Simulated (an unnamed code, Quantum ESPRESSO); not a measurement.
# Fe(100), 5 layers against a metal electrode, part 7 of 9

How does the Fermi level of Fe(100), 5 layers move as charge is added against a counter-electrode?

Quantum ESPRESSO 7.5; plane-wave DFT, PBE, GBRV ultrasoft pseudopotentials; geometry by the unnamed code with PAW datasets.

So far. Step 8 (Ground state: charge 0.0494 e): Gauss's law asks for a slope of 180.95 q/A = 1.085 eV/Å in the gap; the run gives 1.089. Step 10 (SCF with pw.x: constant Fermi level -4.0 eV): Gauss's law asks for a slope of 180.95 q/A = 0.039 eV/Å in the gap; the run gives 0.042.

**11. Ground state: constant Fermi level -3.5 eV**

Input file mu1.in:

```
&control
  prefix = 'mu1'
  outdir = './out'
  pseudo_dir = './pseudo'
  calculation = 'scf'
  tprnfor = .true.
/
&system
  ibrav = 0
  nat = 5
  ntyp = 1
  ecutwfc = 40
  ecutrho = 200
  occupations = 'smearing'
  smearing = 'mv'
  degauss = 0.02
  assume_isolated = 'esm'
  esm_bc = 'bc3'
  lgcscf = .true.
  gcscf_mu = -3.5
  nspin = 2
  starting_magnetization(1) = 0.42
  gcscf_conv_thr = 0.001
/
&electrons
  conv_thr = 1e-09
  mixing_beta = 0.2
  electron_maxstep = 160
  mixing_mode = 'TF'
  diagonalization = 'rmm-davidson'
  diago_rmm_conv = .false.
  diago_full_acc = .true.
/
ATOMIC_SPECIES
  Fe  55.8450  fe_pbe_v1.5.uspp.F.UPF
CELL_PARAMETERS angstrom
  2.87000000000000 0.00000000000000 0.00000000000000
  0.00000000000000 2.87000000000000 0.00000000000000
  0.00000000000000 0.00000000000000 20.74000000000000
ATOMIC_POSITIONS crystal
  Fe  0.000000000000 0.000000000000 -0.015867203850
  Fe  0.500000000000 0.500000000000 0.053322767150
  Fe  0.000000000000 0.000000000000 0.122512738250
  Fe  0.500000000000 0.500000000000 0.191857729732
  Fe  -0.000000000000 0.000000000000 0.256947242423
K_POINTS automatic
  8 8 1 0 0 0
```

On the command line:

```bash
> OMP_NUM_THREADS=1 mpirun -n 4 pw.x -nk 4 -in mu1.in > mu1.out
```

The log of the run:

```text
[banner, memory and clock lines left out]
Program PWSCF v.7.5 starts
[...]
Message from routine iosys:
[...]
Message from routine setup:
[...]
number of electrons       =        80.00
     number of Kohn-Sham states=           48
     kinetic-energy cutoff     =      40.0000  Ry
     charge density cutoff     =     200.0000  Ry
[...]
number of k points=    15  Marzari-Vanderbilt smearing, width (Ry)=  0.0200
[...]
Dense  grid:    55129 G-vectors     FFT dimensions: (  25,  25, 180)
[...]
negative rho (up, down):  3.302E-04 1.349E-04
     Starting wfcs are   65 randomized atomic wfcs
[...]
negative rho (up, down):  2.687E-02 0.000E+00
[...]
estimated scf accuracy    <       9.90389108 Ry
[...]
the Fermi energy          =       0.48052471 eV
[...]
total magnetization       =    15.94 Bohr mag/cell
     absolute magnetization    =    16.69 Bohr mag/cell
[...]
negative rho (up, down):  2.098E-02 0.000E+00
[...]
estimated scf accuracy    <       2.76269345 Ry
[...]
the Fermi energy          =      -3.28619347 eV
[...]
total magnetization       =    15.76 Bohr mag/cell
     absolute magnetization    =    16.32 Bohr mag/cell
[...]
negative rho (up, down):  1.825E-02 0.000E+00
[...]
estimated scf accuracy    <       0.76988966 Ry
[...]
the Fermi energy          =      -4.80431797 eV
[...]
total magnetization       =    14.95 Bohr mag/cell
     absolute magnetization    =    15.47 Bohr mag/cell
[...]
negative rho (up, down):  7.275E-03 2.777E-07
[...]
estimated scf accuracy    <       0.41614775 Ry
[...]
the Fermi energy          =      -4.76758827 eV
[...]
total magnetization       =    15.01 Bohr mag/cell
     absolute magnetization    =    15.57 Bohr mag/cell
[...]
negative rho (up, down):  6.751E-04 7.197E-04
[...]
estimated scf accuracy    <       0.20357351 Ry
[...]
the Fermi energy          =      -3.45616389 eV
[...]
total magnetization       =    14.32 Bohr mag/cell
     absolute magnetization    =    14.98 Bohr mag/cell
[...]
negative rho (up, down):  4.216E-04 9.595E-04
[...]
estimated scf accuracy    <       0.06990728 Ry
[...]
the Fermi energy          =      -2.97792856 eV
[...]
total magnetization       =    13.71 Bohr mag/cell
     absolute magnetization    =    14.41 Bohr mag/cell
[...]
negative rho (up, down):  3.074E-04 1.169E-03
[...]
estimated scf accuracy    <       0.02952900 Ry
[...]
the Fermi energy          =      -3.07209874 eV
[...]
total magnetization       =    13.73 Bohr mag/cell
     absolute magnetization    =    14.45 Bohr mag/cell
[...]
negative rho (up, down):  3.117E-04 1.066E-03
[...]
estimated scf accuracy    <       0.01074387 Ry
[...]
the Fermi energy          =      -3.25887092 eV
[...]
total magnetization       =    13.65 Bohr mag/cell
     absolute magnetization    =    14.34 Bohr mag/cell
[...]
negative rho (up, down):  3.293E-04 9.334E-04
[...]
estimated scf accuracy    <       0.00213646 Ry
[...]
the Fermi energy          =      -3.48059415 eV
[...]
total magnetization       =    13.58 Bohr mag/cell
     absolute magnetization    =    14.26 Bohr mag/cell
[...]
negative rho (up, down):  3.552E-04 7.903E-04
[...]
estimated scf accuracy    <       0.00311945 Ry
[...]
the Fermi energy          =      -3.60848278 eV
[...]
total magnetization       =    13.57 Bohr mag/cell
     absolute magnetization    =    14.23 Bohr mag/cell
[...]
negative rho (up, down):  3.540E-04 7.687E-04
[...]
estimated scf accuracy    <       0.00096255 Ry
[...]
the Fermi energy          =      -3.49438983 eV
[...]
total magnetization       =    13.61 Bohr mag/cell
     absolute magnetization    =    14.26 Bohr mag/cell
[...]
negative rho (up, down):  3.306E-04 6.905E-04
[...]
estimated scf accuracy    <       0.00021989 Ry
[...]
the Fermi energy          =      -3.48239593 eV
[...]
total magnetization       =    13.61 Bohr mag/cell
     absolute magnetization    =    14.26 Bohr mag/cell
[...]
negative rho (up, down):  3.316E-04 6.685E-04
[...]
estimated scf accuracy    <       0.00052535 Ry
[...]
the Fermi energy          =      -3.49853643 eV
[...]
total magnetization       =    13.61 Bohr mag/cell
     absolute magnetization    =    14.24 Bohr mag/cell
[...]
negative rho (up, down):  3.239E-04 6.560E-04
[...]
estimated scf accuracy    <       0.00001562 Ry
[...]
the Fermi energy          =      -3.49884837 eV
[...]
total magnetization       =    13.61 Bohr mag/cell
     absolute magnetization    =    14.23 Bohr mag/cell
[...]
negative rho (up, down):  3.232E-04 6.641E-04
[...]
estimated scf accuracy    <       0.00005102 Ry
[...]
the Fermi energy          =      -3.49772063 eV
[...]
total magnetization       =    13.61 Bohr mag/cell
     absolute magnetization    =    14.23 Bohr mag/cell
[...]
negative rho (up, down):  3.177E-04 6.620E-04
[...]
estimated scf accuracy    <       0.00000542 Ry
[...]
the Fermi energy          =      -3.50069342 eV
[...]
total magnetization       =    13.61 Bohr mag/cell
     absolute magnetization    =    14.23 Bohr mag/cell
[...]
negative rho (up, down):  3.092E-04 6.510E-04
[...]
estimated scf accuracy    <       0.00000638 Ry
[...]
the Fermi energy          =      -3.50265413 eV
[...]
total magnetization       =    13.61 Bohr mag/cell
     absolute magnetization    =    14.23 Bohr mag/cell
[...]
negative rho (up, down):  2.945E-04 6.412E-04
[...]
estimated scf accuracy    <       0.00000232 Ry
[...]
the Fermi energy          =      -3.50539073 eV
[...]
total magnetization       =    13.61 Bohr mag/cell
     absolute magnetization    =    14.23 Bohr mag/cell
[...]
negative rho (up, down):  2.914E-04 6.441E-04
[...]
estimated scf accuracy    <       0.00000194 Ry
[...]
the Fermi energy          =      -3.50633589 eV
[...]
total magnetization       =    13.61 Bohr mag/cell
     absolute magnetization    =    14.23 Bohr mag/cell
[...]
negative rho (up, down):  2.924E-04 6.477E-04
[...]
estimated scf accuracy    <       0.00000199 Ry
[...]
the Fermi energy          =      -3.50551152 eV
[...]
total magnetization       =    13.61 Bohr mag/cell
     absolute magnetization    =    14.22 Bohr mag/cell
[...]
negative rho (up, down):  2.816E-04 6.425E-04
[...]
estimated scf accuracy    <       0.00000117 Ry
[...]
the Fermi energy          =      -3.50582561 eV
[...]
total magnetization       =    13.61 Bohr mag/cell
     absolute magnetization    =    14.23 Bohr mag/cell
[...]
negative rho (up, down):  2.798E-04 6.412E-04
[...]
estimated scf accuracy    <       0.00000110 Ry
[...]
the Fermi energy          =      -3.50422175 eV
[...]
total magnetization       =    13.61 Bohr mag/cell
     absolute magnetization    =    14.22 Bohr mag/cell
[...]
negative rho (up, down):  2.779E-04 6.380E-04
[...]
estimated scf accuracy    <       0.00000031 Ry
[...]
the Fermi energy          =      -3.50374542 eV
[...]
total magnetization       =    13.61 Bohr mag/cell
     absolute magnetization    =    14.22 Bohr mag/cell
[...]
negative rho (up, down):  2.791E-04 6.365E-04
[...]
estimated scf accuracy    <       0.00000027 Ry
[...]
the Fermi energy          =      -3.50265198 eV
[...]
total magnetization       =    13.61 Bohr mag/cell
     absolute magnetization    =    14.23 Bohr mag/cell
[...]
negative rho (up, down):  2.829E-04 6.361E-04
[...]
estimated scf accuracy    <       0.00000014 Ry
[...]
the Fermi energy          =      -3.50255221 eV
[...]
total magnetization       =    13.61 Bohr mag/cell
     absolute magnetization    =    14.22 Bohr mag/cell
[...]
negative rho (up, down):  2.832E-04 6.384E-04
[...]
estimated scf accuracy    <       0.00000006 Ry
[...]
the Fermi energy          =      -3.50180408 eV
[...]
total magnetization       =    13.61 Bohr mag/cell
     absolute magnetization    =    14.22 Bohr mag/cell
[...]
negative rho (up, down):  2.860E-04 6.413E-04
[...]
estimated scf accuracy    <       0.00000004 Ry
[...]
the Fermi energy          =      -3.50204154 eV
[...]
total magnetization       =    13.61 Bohr mag/cell
     absolute magnetization    =    14.22 Bohr mag/cell
[...]
negative rho (up, down):  2.877E-04 6.443E-04
[...]
estimated scf accuracy    <       0.00000003 Ry
[...]
the Fermi energy          =      -3.50181885 eV
[...]
total magnetization       =    13.61 Bohr mag/cell
     absolute magnetization    =    14.22 Bohr mag/cell
[...]
negative rho (up, down):  2.902E-04 6.475E-04
[...]
estimated scf accuracy    <       0.00000002 Ry
[...]
the Fermi energy          =      -3.50158250 eV
[...]
total magnetization       =    13.61 Bohr mag/cell
     absolute magnetization    =    14.22 Bohr mag/cell
[...]
negative rho (up, down):  2.933E-04 6.513E-04
[...]
estimated scf accuracy    <       0.00000001 Ry
[...]
the Fermi energy          =      -3.50117523 eV
[...]
total magnetization       =    13.61 Bohr mag/cell
     absolute magnetization    =    14.22 Bohr mag/cell
[...]
negative rho (up, down):  2.933E-04 6.532E-04
[...]
estimated scf accuracy    <       0.00000001 Ry
[...]
the Fermi energy          =      -3.50088797 eV
[...]
total magnetization       =    13.61 Bohr mag/cell
     absolute magnetization    =    14.22 Bohr mag/cell
[...]
negative rho (up, down):  2.980E-04 6.588E-04
[...]
estimated scf accuracy    <       0.00000001 Ry
[...]
the Fermi energy          =      -3.50100767 eV
[...]
total magnetization       =    13.61 Bohr mag/cell
     absolute magnetization    =    14.22 Bohr mag/cell
[...]
negative rho (up, down):  3.006E-04 6.621E-04
[...]
estimated scf accuracy    <          6.3E-09 Ry
[...]
the Fermi energy          =      -3.50075612 eV
[...]
total magnetization       =    13.61 Bohr mag/cell
     absolute magnetization    =    14.22 Bohr mag/cell
[...]
negative rho (up, down):  3.043E-04 6.671E-04
[...]
estimated scf accuracy    <          4.0E-09 Ry
[...]
the Fermi energy          =      -3.50057191 eV
[...]
total magnetization       =    13.61 Bohr mag/cell
     absolute magnetization    =    14.22 Bohr mag/cell
[...]
negative rho (up, down):  3.067E-04 6.703E-04
[...]
estimated scf accuracy    <          3.6E-09 Ry
[...]
the Fermi energy          =      -3.50043907 eV
[...]
total magnetization       =    13.61 Bohr mag/cell
     absolute magnetization    =    14.22 Bohr mag/cell
[...]
negative rho (up, down):  3.100E-04 6.749E-04
[...]
estimated scf accuracy    <          2.6E-09 Ry
[...]
the Fermi energy          =      -3.50036651 eV
[...]
total magnetization       =    13.61 Bohr mag/cell
     absolute magnetization    =    14.22 Bohr mag/cell
[...]
negative rho (up, down):  3.133E-04 6.781E-04
[...]
estimated scf accuracy    <          2.1E-09 Ry
[...]
the Fermi energy          =      -3.50034942 eV
[...]
total magnetization       =    13.61 Bohr mag/cell
     absolute magnetization    =    14.22 Bohr mag/cell
[...]
negative rho (up, down):  3.155E-04 6.801E-04
[...]
estimated scf accuracy    <          1.1E-09 Ry
[...]
the Fermi energy          =      -3.50021158 eV
[...]
total magnetization       =    13.61 Bohr mag/cell
     absolute magnetization    =    14.22 Bohr mag/cell
[...]
negative rho (up, down):  3.252E-04 6.878E-04
[...]
the Fermi energy is    -3.5002 ev
!    total energy              =   -1251.55141492 Ry
     estimated scf accuracy    <          8.7E-10 Ry
!    total charge of GC-SCF    =      -0.00513121 e
     smearing contrib. (-TS)   =       0.00178144 Ry
     internal energy E=F+TS    =   -1251.55319635 Ry
[...]
one-electron contribution =  -69568.83621836 Ry
     hartree contribution      =   34768.40532092 Ry
     xc contribution           =    -146.03623472 Ry
     ewald contribution        =   33694.91261583 Ry
[...]
total magnetization       =    13.61 Bohr mag/cell
     absolute magnetization    =    14.22 Bohr mag/cell
     convergence has been achieved in  39 iterations
     negative rho (up, down):  3.252E-04 6.878E-04
[...]
Total force =     0.025186     Total SCF correction =     0.000248
[...]
```

Hardware: 4 MPI ranks of Intel Xeon Platinum 8259CL at 2.50GHz (Skylake/Cascade Lake), shared host.

Read from the output:

```
Fermi energy                                                   : -3.500 eV
absolute magnetization                                         : 14.22 μB
charge found by GC-SCF                                         : -0.005131 e
site moments                                                   : 3.000, 2.477, 2.619, 2.420, 2.972 μB
vacuum line at the lower end of the cell, over the Fermi level : 3.864 eV
slope of the potential above                                   : -0.1102 eV/Å
vacuum line at the upper end of the cell, over the Fermi level : 3.501 eV
```

Gauss's law asks for a slope of 180.95 q/A = -0.113 eV/Å in the gap; the run gives -0.110.

[end of part 7 of 9]

[Logs are printed without paths, hosts, clocks, repeated set-up lines and the standing remarks that a program may print on its own settings, such as how far it seeks lower states.]

[Hosts, paths, dates, database ids (printed as entryN), source tags and the programs' standing remarks are cut or masked in the printed files.]

[Maps of the electrostatic potential energy from the unnamed code leave out the sawtooth potential of an applied field or a dipole correction, so their vacuum need not be flat; planar profiles and work functions include it.]
